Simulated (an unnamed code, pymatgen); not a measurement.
# Powder pattern of TiBeGa

Space group P-6m2 (no. 187), a = 3.9594 Å, c = 2.9628 Å.

```
site  atom    x    y    z
  1f    Ga  2/3  1/3  1/2
  1a    Ti    0    0    0
  1d    Be  1/3  2/3  1/2
```

The structure is made up (other elements in a known structure type) and was relaxed with DFT (PBE) in that symmetry; it need not be stable.

Q: Which lines appear with Cu Kα1 X-rays, λ = 1.54056 Å between 5° and 120°, and how strong are they (lines of intensity 1 or more; no thermal factor)?

| 2θ (°) | d (Å) | I | hkl |
| --- | --- | --- | --- |
| 25.964 | 3.4289 | 50.2 | 100 |
| 30.138 | 2.9628 | 3.4 | 001 |
| 40.192 | 2.2418 | 100.0 | 101 |
| 45.796 | 1.9797 | 49.2 | 110 |
| 53.395 | 1.7145 | 6.8 | 200 |
| 55.803 | 1.6461 | 4.0 | 111 |
| 62.541 | 1.4839 | 25.1 | 201 |
| 62.660 | 1.4814 | 6.1 | 002 |
| 69.002 | 1.3599 | 6.0 | 102 |
| 72.932 | 1.2960 | 5.1 | 210 |
| 80.890 | 1.1874 | 23.1 | 211 |
| 80.997 | 1.1861 | 16.9 | 112 |
| 84.741 | 1.1430 | 7.5 | 300 |
| 86.815 | 1.1209 | 3.2 | 202 |
| 92.495 | 1.0664 | 1.1 | 301 |
| 102.188 | 0.9899 | 5.4 | 220 |
| 104.313 | 0.9754 | 4.7 | 212 |
| 108.183 | 0.9510 | 2.3 | 310 |
| 108.516 | 0.9490 | 7.1 | 103 |
| 116.566 | 0.9055 | 14.3 | 311 |
| 116.684 | 0.9049 | 10.6 | 302 |

The strongest lines are 101 at 40.19°, 100 at 25.96° and 110 at 45.80°. Calculated with pymatgen: kinematic powder X-ray diffraction, neutral independent atoms without anomalous dispersion, Lorentz-polarisation factor of an unpolarised beam without monochromator.

Intensity goes as |F|² × multiplicity × Lorentz-polarisation factor, with F = Σ f exp(−B s²) × Σ exp 2πi(hx + ky + lz) over the elements, s = sin θ/λ (f in electrons):

| hkl | s (Å⁻¹) | Ga: f·T × phase sum | Ti: f·T × phase sum | Be: f·T × phase sum | abs F | m | LP | I |
| --- | --- | --- | --- | --- | --- | --- | --- | --- |
| 101 | 0.223 | 24.11 × (0.50+0.87i) | 15.33 × (1.00) | 1.93 × (0.50-0.87i) | 34.2 | 12 | 14.3 | 100.0 |
| 002 | 0.338 | 20.23 × (1.00) | 12.28 × (1.00) | 1.62 × (1.00) | 34.1 | 2 | 5.2 | 6.1 |
| 202 | 0.446 | 17.00 × (-0.50+0.87i) | 10.05 × (1.00) | 1.47 × (-0.50-0.87i) | 13.5 | 12 | 2.9 | 3.2 |

For 101, |F| is 83 % of what all atoms in phase would give; for 202 it is 47 %.

Run times and hardware (TiBeGa), all on 4 threads of Arm Neoverse V1, shared host:

| program | run | level | atoms | k-mesh | cutoff | wall time |
| --- | --- | --- | --- | --- | --- | --- |
| pymatgen | X-ray powder pattern | – | – | – | – | 1.5 s |
| unnamed code | cell relaxation | PBE | 3 | 9×9×7 | 420 eV | 11 s |

[Logs are printed without paths, hosts, clocks, repeated set-up lines and the standing remarks that a program may print on its own settings, such as how far it seeks lower states.]

[A formula made up here can match a known compound.]
